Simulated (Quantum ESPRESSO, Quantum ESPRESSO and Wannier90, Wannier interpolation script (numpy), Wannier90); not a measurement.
# 2H RuFBr monolayer: intrinsic Hall effects

Aim: the intrinsic anomalous Hall and Nernst conductivities of 2H RuFBr monolayer, and how far they are converged.

Method: PBE with U = 2 eV on Ru, plane waves, spinors with spin–orbit coupling; Wannier interpolation, in Quantum ESPRESSO and Wannier90.

### 1. Starting point

The cell holds 3 atoms: 1 Ru, 1 F and 1 Br. Cell: a = 2.988 Å, b = 2.988 Å, c = 15.950 Å, α = 90.0°, β = 90.0°, γ = 120.0°. own sheet built from covalent radii, 13 A of vacuum; start for a relaxation. Vacuum lies along c.

Coordinates:

```cif
data_structure
_symmetry_space_group_name_H-M 'P 1'
_symmetry_Int_Tables_number 1
_cell_length_a 2.9875
_cell_length_b 2.9875
_cell_length_c 15.9500
_cell_angle_alpha 90.000
_cell_angle_beta 90.000
_cell_angle_gamma 120.000
_cell_volume 123.29
loop_
_atom_site_label
_atom_site_type_symbol
_atom_site_fract_x
_atom_site_fract_y
_atom_site_fract_z
_atom_site_occupancy
Ru1 Ru 0.00000 0.00000 0.52013 1
F2 F 0.33333 0.66667 0.58228 1
Br3 Br 0.33333 0.66667 0.39759 1
```

 

### 2. Coarse relaxation

The built sheet is only a guess, so atoms and in-plane cell are relaxed first, cheaply: no spin–orbit coupling and a coarse mesh. The height of the cell is held.

Input file relax.in:

```
&control
  calculation = 'vc-relax', prefix = 'w', outdir = './tmp', pseudo_dir = './pseudo', forc_conv_thr = 2e-03, etot_conv_thr = 1e-5, nstep = 45
/
&system
  ibrav = 0, nat = 3, ntyp = 3
  ecutwfc = 76
  occupations = 'smearing', smearing = 'fd', degauss = 0.003675
  nspin = 2
  starting_magnetization(1) = 0.188
/
&electrons
  conv_thr = 1e-09, mixing_beta = 0.4, electron_maxstep = 100
/
&ions
/
&cell
  cell_dofree = '2Dxy', press_conv_thr = 2.0
/
CELL_PARAMETERS angstrom
 2.9875300000 0.0000000000 0.0000000000
 -1.4937650000 2.5872770000 0.0000000000
 0.0000000000 0.0000000000 15.9500000000
ATOMIC_SPECIES
 Ru 1.0 Ru.upf
 F 1.0 F.upf
 Br 1.0 Br.upf
ATOMIC_POSITIONS crystal
 Ru 0.0000000000 0.0000000000 0.5201315600
 F 0.3333333300 0.6666666700 0.5822796600
 Br 0.3333333300 0.6666666700 0.3975887800
K_POINTS automatic
 6 6 1 0 0 0
HUBBARD ortho-atomic
 U Ru-4d 2.0
```

Launch:

```sh
$ OMP_NUM_THREADS=1 mpirun -n 4 pw.x -nk 4 -in relax.in > relax.out
```

Log:

```text
[excerpt: banner, timings and solver notes left out]
Program PWSCF v.7.5 starts
     bravais-lattice index     =            0
     lattice parameter (alat)  =       5.6456  a.u.
     unit-cell volume          =     831.9792 (a.u.)^3
     number of atoms/cell      =            3
     number of atomic types    =            3
     number of electrons       =        30.00
     number of Kohn-Sham states=           19
[...]
Called by h_psi:
                                        0.00s GPU  (    2338 calls)
     General routines
     Parallel routines
     Hubbard U routines
=------------------------------------------------------------------------------=
   JOB DONE.
=------------------------------------------------------------------------------=
=------------------------------------------------------------------------------=
   JOB DONE.
=------------------------------------------------------------------------------=
[key lines of the parts left out:]
!    total energy              =    -282.72761572 Ry
total magnetization       =     4.00 Bohr mag/cell
the Fermi energy is    -0.6128 ev
convergence has been achieved in  17 iterations
```

It took 97 s on 4 MPI ranks of AMD EPYC 9R45, shared host.

Over 12 geometries the lattice constant goes from 2.988 to 3.308 Å and the thickness between the outer atoms from 2.95 to 3.15 Å; the total force ends at 0.0031 eV/Å.

### 3. Relaxation

A finer mesh and a tighter force limit carry the relaxation on; a new start also renews the basis for the changed cell.

Input file relax.in:

```
&control
  calculation = 'vc-relax', prefix = 'w', outdir = './tmp', pseudo_dir = './pseudo', forc_conv_thr = 4e-04, etot_conv_thr = 1e-5, nstep = 45
/
&system
  ibrav = 0, nat = 3, ntyp = 3
  ecutwfc = 76
  occupations = 'smearing', smearing = 'fd', degauss = 0.003675
  nspin = 2
  starting_magnetization(1) = 0.188
/
&electrons
  conv_thr = 1e-09, mixing_beta = 0.4, electron_maxstep = 100
/
&ions
/
&cell
  cell_dofree = '2Dxy', press_conv_thr = 0.5
/
CELL_PARAMETERS angstrom
 3.3081915106 0.0000000000 0.0000000000
 -1.6540957553 2.8649778887 0.0000000000
 0.0000000000 0.0000000000 15.9500000000
ATOMIC_SPECIES
 Ru 1.0 Ru.upf
 F 1.0 F.upf
 Br 1.0 Br.upf
ATOMIC_POSITIONS crystal
 Ru -0.0000000000 -0.0000000000 0.5126914191
 F 0.3333333333 0.6666666667 0.5924526941
 Br 0.3333333333 0.6666666667 0.3948558867
K_POINTS automatic
 8 8 1 0 0 0
HUBBARD ortho-atomic
 U Ru-4d 2.0
```

Log:

```text
[excerpt: banner, timings and solver notes left out]
[banner, memory and clock lines left out]
     bravais-lattice index     =            0
     lattice parameter (alat)  =       6.2516  a.u.
     unit-cell volume          =    1020.1621 (a.u.)^3
     number of atoms/cell      =            3
     number of atomic types    =            3
     number of electrons       =        30.00
[...]
total   stress  (Ry/bohr**3)                   (kbar)     P=        1.88
   0.00002383  -0.00000000   0.00000000            3.51       -0.00        0.00
  -0.00000000   0.00002383   0.00000000           -0.00        3.51        0.00
   0.00000000   0.00000000  -0.00000929            0.00        0.00       -1.37
     XML data file, charge density, pseudopotentials, collected wavefunctions
                                        0.00s GPU  (    2776 calls)
     Hubbard U routines
     Hubbard U routines
[key lines of the parts left out:]
!    total energy              =    -282.73459217 Ry
total magnetization       =     4.00 Bohr mag/cell
the Fermi energy is    -1.3661 ev
convergence has been achieved in  17 iterations
```

It took 1.8 min on 4 MPI ranks.

Over 12 geometries the lattice constant goes from 3.308 to 3.465 Å and the thickness between the outer atoms from 3.15 to 3.02 Å; the total force ends at 0.009 eV/Å.

### 4. The state with spin–orbit coupling

Without spin–orbit coupling the anomalous Hall conductivity of a collinear magnet vanishes, so the run uses two-component states. It also sets the energy scale for the windows of the Wannier step. With the coupling on, the direction of the moments lowers the symmetry and decides which components may be finite.

Starting order: parallel moments, majority spin along (0.00, 0.00, 1.00).

Input file scf.in:

```
&control
  calculation = 'scf', prefix = 'w', outdir = './tmp', pseudo_dir = './pseudo'
/
&system
  ibrav = 0, nat = 3, ntyp = 3
  ecutwfc = 71
  occupations = 'smearing', smearing = 'fd', degauss = 0.003675
  nbnd = 39
  noncolin = .true., lspinorb = .true.
  starting_magnetization(1) = 0.188, angle1(1) = 0.0000, angle2(1) = 0.0000
/
&electrons
  conv_thr = 1e-09, mixing_beta = 0.4, mixing_mode = 'plain', electron_maxstep = 100
/
CELL_PARAMETERS angstrom
 3.46534661 0.00000000 0.00000000
 -1.73267331 3.00107820 0.00000000
 0.00000000 0.00000000 15.95000000
ATOMIC_SPECIES
 Ru 1.0 Ru.upf
 F 1.0 F.upf
 Br 1.0 Br.upf
ATOMIC_POSITIONS crystal
 Ru -0.00000000 -0.00000000 0.51304213
 F 0.33333333 0.66666667 0.58800549
 Br 0.33333333 0.66666667 0.39895238
K_POINTS automatic
 7 7 1 0 0 0
HUBBARD ortho-atomic
 U Ru-4d 2.0
```

Launch:

```sh
$ OMP_NUM_THREADS=1 mpirun -n 4 pw.x -nk 4 -in scf.in > scf.out
```

Log:

```text
[excerpt: banner, timings and solver notes left out]
[banner, memory and clock lines left out]
     bravais-lattice index     =            0
     lattice parameter (alat)  =       6.5486  a.u.
     unit-cell volume          =    1119.3896 (a.u.)^3
     number of atoms/cell      =            3
     number of atomic types    =            3
     number of electrons       =        30.00
     number of Kohn-Sham states=           39
     kinetic-energy cutoff     =      71.0000  Ry
     charge density cutoff     =     284.0000  Ry
     scf convergence threshold =      1.0E-09
     mixing beta               =       0.4000
     number of iterations used =            8  plain     mixing
     Exchange-correlation= PBE
                           (   1   4   3   4   0   0   0)
     Noncollinear calculation with spin-orbit
     Hubbard projectors: ortho-atomic
     Hubbard parameters of DFT+U (Dudarev formulation) in eV:
     U(Ru-4d) =  2.0000
     Internal variables: lda_plus_u =T, lda_plus_u_kind = 0
     Internal variables: orbital_resolved =F, hub_pot_fix =F, apply_U = F
     celldm(1)=   6.548556  celldm(2)=   0.000000  celldm(3)=   0.000000
     celldm(4)=   0.000000  celldm(5)=   0.000000  celldm(6)=   0.000000
     crystal axes: (cart. coord. in units of alat)
               a(1) = (   1.000000   0.000000   0.000000 )
               a(2) = (  -0.500000   0.866025   0.000000 )
               a(3) = (   0.000000   0.000000   4.602714 )
     reciprocal axes: (cart. coord. in units 2 pi/alat)
               b(1) = (  1.000000  0.577350 -0.000000 )
               b(2) = (  0.000000  1.154701  0.000000 )
               b(3) = (  0.000000 -0.000000  0.217263 )
     PseudoPot. # 1 for Ru read from file:
     ./pseudo/Ru.upf
     Pseudo is Norm-conserving + core correction, Zval = 16.0
     Generated using ONCVPSP code by D. R. Hamann
     PseudoPot. # 2 for F  read from file:
     ./pseudo/F.upf
     Pseudo is Norm-conserving + core correction, Zval =  7.0
     Generated using ONCVPSP code by D. R. Hamann
     PseudoPot. # 3 for Br read from file:
     ./pseudo/Br.upf
     Pseudo is Norm-conserving + core correction, Zval =  7.0
     Generated using ONCVPSP code by D. R. Hamann
     atomic species   valence    mass     pseudopotential
     Ru               16.00     1.00000     Ru( 1.00)
     F                 7.00     1.00000     F ( 1.00)
[... cut ...]
          k =-0.1429 0.2474 0.0000 ( 11327 PWs)   bands (ev):
   -75.2575 -72.7661 -47.2544 -46.1589 -44.4797 -42.7685 -42.0527 -41.7301
   -24.0560 -23.6900 -16.5937 -16.2269  -7.1438  -6.9308  -6.6905  -6.3029
    -5.9284  -5.8002  -5.5691  -5.5276  -4.6783  -4.5322  -4.3558  -4.1874
    -3.4147  -3.1661  -3.1432  -2.6815  -2.1144  -1.8775  -0.4064  -0.1077
     0.4698   0.8226   2.0905   2.9066   4.8953   5.0652   5.6260
          k =-0.1429 0.4124 0.0000 ( 11318 PWs)   bands (ev):
   -75.2562 -72.7644 -47.2637 -46.1604 -44.4922 -42.7750 -42.0510 -41.7462
   -24.0400 -23.6556 -16.3104 -15.9165  -7.2038  -6.9408  -6.5999  -6.2156
    -6.0938  -5.9495  -5.6865  -5.4236  -5.3690  -4.9479  -4.6960  -4.1112
    -3.8861  -3.3606  -3.1251  -2.5859  -2.0439  -1.9220  -0.5329  -0.0516
     0.6506   0.9926   3.1403   4.0687   5.2741   5.7060   6.4530
          k =-0.1429 0.5774 0.0000 ( 11318 PWs)   bands (ev):
   -75.2559 -72.7638 -47.2679 -46.1611 -44.4977 -42.7778 -42.0503 -41.7534
   -24.0331 -23.6405 -16.1728 -15.7660  -7.1878  -7.1408  -6.5422  -6.3890
    -6.2393  -5.9226  -5.7789  -5.5166  -5.2879  -4.9590  -4.8403  -4.1182
    -4.0260  -3.4371  -3.3163  -2.2175  -2.0247  -1.8816  -0.6647   0.0451
     0.8459   0.9923   3.5338   4.4517   4.8807   5.6415   7.0615
          k =-0.2857 0.4949 0.0000 ( 11309 PWs)   bands (ev):
   -75.2552 -72.7639 -47.2694 -46.1610 -44.4987 -42.7777 -42.0503 -41.7561
   -24.0332 -23.6355 -16.1420 -15.7304  -7.2946  -6.8303  -6.5286  -6.1086
    -5.9297  -5.8717  -5.7925  -5.6752  -5.3826  -5.3246  -5.0233  -4.8546
    -4.0240  -3.3569  -3.2358  -2.3365  -2.0239  -1.6674  -0.9049   0.1352
     0.8167   0.9727   3.8842   4.8173   5.1295   5.9349   6.7160
     the Fermi energy is    -1.3336 ev
!    total energy              =    -282.72608288 Ry
     estimated scf accuracy    <          5.3E-10 Ry
     smearing contrib. (-TS)   =      -0.00003538 Ry
     internal energy E=F+TS    =    -282.72604750 Ry
     The total energy is F=E-TS. E is the sum of the following terms:
     one-electron contribution =    -973.36707706 Ry
     hartree contribution      =     489.41912185 Ry
     xc contribution           =     -55.47601351 Ry
     ewald contribution        =     256.63543564 Ry
     Hubbard energy            =       0.06248558 Ry
     total magnetization       =    -0.00     0.00     3.97 Bohr mag/cell
     absolute magnetization    =     3.98 Bohr mag/cell
     convergence has been achieved in  19 iterations
     XML data file, charge density, pseudopotentials, collected wavefunctions
                                        0.00s GPU  (     249 calls)
     Hubbard U routines
Note: The following floating-point exceptions are signalling: IEEE_UNDERFLOW_FLAG IEEE_DENORMAL
Note: The following floating-point exceptions are signalling: IEEE_UNDERFLOW_FLAG IEEE_DENORMAL
Note: The following floating-point exceptions are signalling: IEEE_UNDERFLOW_FLAG IEEE_DENORMAL
Note: The following floating-point exceptions are signalling: IEEE_UNDERFLOW_FLAG IEEE_DENORMAL
Note: The following floating-point exceptions are signalling: IEEE_UNDERFLOW_FLAG IEEE_DENORMAL
Note: The following floating-point exceptions are signalling: IEEE_UNDERFLOW_FLAG IEEE_DENORMAL
Note: The following floating-point exceptions are signalling: IEEE_UNDERFLOW_FLAG IEEE_DENORMAL
```

The job ended after 34 s (4 MPI ranks).

This step gave:

```yaml
fermi_energy: -1.334 eV
magnetization: 0, 0, 3.97 μB
absolute_magnetization: 3.98 μB
```

Spin moment in the sphere by atom:

```
atom  x (μB)  y (μB)  z (μB)  size
 Ru1    0.00    0.00    2.81  2.81
  F2    0.00    0.00    0.19  0.19
 Br3    0.00    0.00    0.29  0.29
```

The run ends ferromagnetic, in the typed pattern.

### 5. States along a path

A path that lies mostly off the mesh serves as the test of the interpolation.

Input file bands.in:

```
&control
  calculation = 'bands', prefix = 'w', outdir = './tmp', pseudo_dir = './pseudo', verbosity = 'low'
/
&system
  ibrav = 0, nat = 3, ntyp = 3
  ecutwfc = 71
  occupations = 'smearing', smearing = 'fd', degauss = 0.003675
  nbnd = 39
  noncolin = .true., lspinorb = .true.
  starting_magnetization(1) = 0.188, angle1(1) = 0.0000, angle2(1) = 0.0000
/
&electrons
  conv_thr = 1e-09, mixing_beta = 0.4, mixing_mode = 'plain', electron_maxstep = 100, diago_full_acc = .true.
/
CELL_PARAMETERS angstrom
 3.46534661 0.00000000 0.00000000
 -1.73267331 3.00107820 0.00000000
 0.00000000 0.00000000 15.95000000
ATOMIC_SPECIES
 Ru 1.0 Ru.upf
 F 1.0 F.upf
 Br 1.0 Br.upf
ATOMIC_POSITIONS crystal
 Ru -0.00000000 -0.00000000 0.51304213
 F 0.33333333 0.66666667 0.58800549
 Br 0.33333333 0.66666667 0.39895238
K_POINTS crystal_b
4
 0.00000000 0.00000000 0.00000000 10
 0.50000000 -0.00000000 0.00000000 10
 0.33333333 0.33333333 0.00000000 10
 0.00000000 0.00000000 0.00000000 10
HUBBARD ortho-atomic
 U Ru-4d 2.0
```

Launch:

```sh
$ OMP_NUM_THREADS=1 mpirun -n 4 pw.x -nk 4 -in bands.in > bands.out
```

Log:

```text
[excerpt: banner, timings and solver notes left out]
[banner, memory and clock lines left out]
     bravais-lattice index     =            0
     lattice parameter (alat)  =       6.5486  a.u.
     unit-cell volume          =    1119.3896 (a.u.)^3
     number of atoms/cell      =            3
     number of atomic types    =            3
     number of electrons       =        30.00
     number of Kohn-Sham states=           39
     kinetic-energy cutoff     =      71.0000  Ry
     charge density cutoff     =     284.0000  Ry
     Exchange-correlation= PBE
[...]
XML data file, pseudopotentials, collected wavefunctions
                                        0.00s GPU  (     447 calls)
     Hubbard U routines
Note: The following floating-point exceptions are signalling: IEEE_DENORMAL
Note: The following floating-point exceptions are signalling: IEEE_DENORMAL
Note: The following floating-point exceptions are signalling: IEEE_DENORMAL
Note: The following floating-point exceptions are signalling: IEEE_DENORMAL
Note: The following floating-point exceptions are signalling: IEEE_DENORMAL
Note: The following floating-point exceptions are signalling: IEEE_DENORMAL
Note: The following floating-point exceptions are signalling: IEEE_DENORMAL
```

Elapsed: 33 s, on 4 MPI ranks.

### 6. States on the Wannier mesh

This interface needs every point of a uniform mesh, without symmetry, and many empty states for the outer window.

Input file nscf.in:

```
&control
  calculation = 'nscf', prefix = 'w', outdir = './tmp', pseudo_dir = './pseudo', verbosity = 'low'
/
&system
  ibrav = 0, nat = 3, ntyp = 3
  ecutwfc = 71
  occupations = 'smearing', smearing = 'fd', degauss = 0.003675
  nbnd = 102
  noncolin = .true., lspinorb = .true.
  starting_magnetization(1) = 0.188, angle1(1) = 0.0000, angle2(1) = 0.0000
  nosym = .true., noinv = .true.
/
&electrons
  conv_thr = 1e-09, mixing_beta = 0.4, mixing_mode = 'plain', electron_maxstep = 100, diago_full_acc = .true.
/
CELL_PARAMETERS angstrom
 3.46534661 0.00000000 0.00000000
 -1.73267331 3.00107820 0.00000000
 0.00000000 0.00000000 15.95000000
ATOMIC_SPECIES
 Ru 1.0 Ru.upf
 F 1.0 F.upf
 Br 1.0 Br.upf
ATOMIC_POSITIONS crystal
 Ru -0.00000000 -0.00000000 0.51304213
 F 0.33333333 0.66666667 0.58800549
 Br 0.33333333 0.66666667 0.39895238
K_POINTS crystal
25
 0.0000000000 0.0000000000 0.0000000000 0.04000000
 0.0000000000 0.2000000000 0.0000000000 0.04000000
 0.0000000000 0.4000000000 0.0000000000 0.04000000
 ... (the rest of the uniform mesh)
HUBBARD ortho-atomic
 U Ru-4d 2.0
```

Launch:

```sh
$ OMP_NUM_THREADS=1 mpirun -n 4 pw.x -nk 4 -in nscf.in > nscf.out
```

Log:

```text
[excerpt: banner, timings and solver notes left out]
[banner, memory and clock lines left out]
     bravais-lattice index     =            0
     lattice parameter (alat)  =       6.5486  a.u.
     unit-cell volume          =    1119.3896 (a.u.)^3
     number of atoms/cell      =            3
     number of atomic types    =            3
     number of electrons       =        30.00
     number of Kohn-Sham states=          102
     kinetic-energy cutoff     =      71.0000  Ry
     charge density cutoff     =     284.0000  Ry
[...]
0.00s GPU  (     558 calls)
     Hubbard U routines
Note: The following floating-point exceptions are signalling: IEEE_DENORMAL
Note: The following floating-point exceptions are signalling: IEEE_DENORMAL
Note: The following floating-point exceptions are signalling: IEEE_DENORMAL
Note: The following floating-point exceptions are signalling: IEEE_DENORMAL
Note: The following floating-point exceptions are signalling: IEEE_DENORMAL
Note: The following floating-point exceptions are signalling: IEEE_DENORMAL
Note: The following floating-point exceptions are signalling: IEEE_DENORMAL
[key lines of the parts left out:]
the Fermi energy is    -1.2880 ev
```

Elapsed: 2.1 min, on 4 MPI ranks; 8.5 min of CPU time.

### 7. The interface to Wannier90

Overlaps between neighbouring points give spreads and the position operator; the spin matrices serve the spin current.

Input file pw2wan.in:

```
&inputpp
  outdir = './tmp', prefix = 'w', seedname = 'w'
  write_mmn = .true., write_amn = .true., write_spn = .true., spn_formatted = .true.
/
```

Launch:

```sh
$ OMP_NUM_THREADS=1 mpirun -n 4 pw2wannier90.x -in pw2wan.in > pw2wannier90.out
```

Log:

```text
[excerpt: banner, timings and solver notes left out]
[banner, memory and clock lines left out]
     Reading nscf_save data
     ./tmp/w.save/
     IMPORTANT: XC functional enforced from input :
     Exchange-correlation= PBE
                           (   1   4   3   4   0   0   0)
     Any further DFT definition will be discarded
     Please, verify this is what you really want
     Reading collected, re-writing distributed wavefunctions
      Spin CASE ( non-collinear )
  Wannier mode is: standalone
  -----------------
  *** Reading nnkp
  -----------------
[...]
0.000000    0.000000    2.361376  2  1  1    1.000000
[... cut ...]
  *** Compute  A projections
  Number of local k points =       25
  AMN calculated
  ---------------
  *** Compute  M
  ---------------
  Number of local k points =       25
  MMN calculated
  ------------------
  *** Compute  Spin
  ------------------
  Number of local k points =       25
  SPIN calculated
  *** Orbital terms are not computed
  *** SHC terms are not computed
  ----------------
  *** Write bands
  ----------------
  *** Plot info is not printed
  *** Parity info is not printed
  ------------
  *** Stop pp
  ------------
     Internal routines:
     Internal routines:
```

The job ended after 18 s (4 MPI ranks; 73 s of CPU time).

(Part 1 of 3 ends here.)

[Logs and program files are shortened in this print: banners, set-up blocks, solver, clock and traceback lines can be left out without a mark of their own.]

[Logs are printed without paths, hosts, clocks, repeated set-up lines and the standing remarks that a program may print on its own settings, such as how far it seeks lower states.]

[Hosts, paths, dates, database ids (printed as entryN), source tags and the programs' standing remarks are cut or masked in the printed files.]

[Where a cell is said to come from a database of computed structures, the database is the Materials Project.]

[Lattice constants of own cells that a recipe calls measured were typed without a cited source.]
